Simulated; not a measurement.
Computed results, one entry a study.

**How much does Nb in W(100), 2x2 scatter?**

The cell holds 72 atoms: 71 W and 1 Nb. Cell: a = 6.330 Å, b = 6.330 Å, c = 28.483 Å, α = 90.0°, β = 90.0°, γ = 90.0°. It derives from W. Regions: lead, 40 atoms (40 W); scattering region, 32 atoms (31 W and 1 Nb). The structure is stacked along c, and the current runs across the ab planes.

| Quantity | Value |
| --- | --- |
| method | plane-wave DFT, PBE, PAW files; ballistic transport by layer matching (Landauer), zero bias; PAW set soft_1 (and 1 further level or step) |
| program | unnamed code |
| settings of one run | cutoff 420 eV, 4×4×1 k-mesh, Fermi-Dirac occupations, smearing width 0.1 eV, face W(100), defect Nb, site substitutional, lateral cell 2x2, PAW set soft 1 |
| cost | 1 run, 4.4 min in all on 4 threads of Intel Xeon Platinum 8488C (Sapphire Rapids), shared host (the runs of this entry) |
| notes | This run has no spin polarisation although its electron count is odd. Spin-orbit coupling is left out, which matters for W. |
| share of channels that pass, rigid | 0.912 |
| area resistance, rigid | 0.0963 fΩ m² |
| resistivity per at.% from the area resistance, times 3/4, rigid | 1.83 µΩ cm |

The plane of defects adds 0.096 fΩ m². Scaled to one atomic per cent that is 2.4 µΩ cm as it stands and 1.8 with the factor 3/4 for isotropic scattering on a spherical Fermi surface. These are rough estimates of the dilute value, not bounds. One Nb in each 2x2 cell reflects 8.8 % of the lead's channels.

[Hosts, paths, dates, database ids (printed as entryN), source tags and the programs' standing remarks are cut or masked in the printed files.]
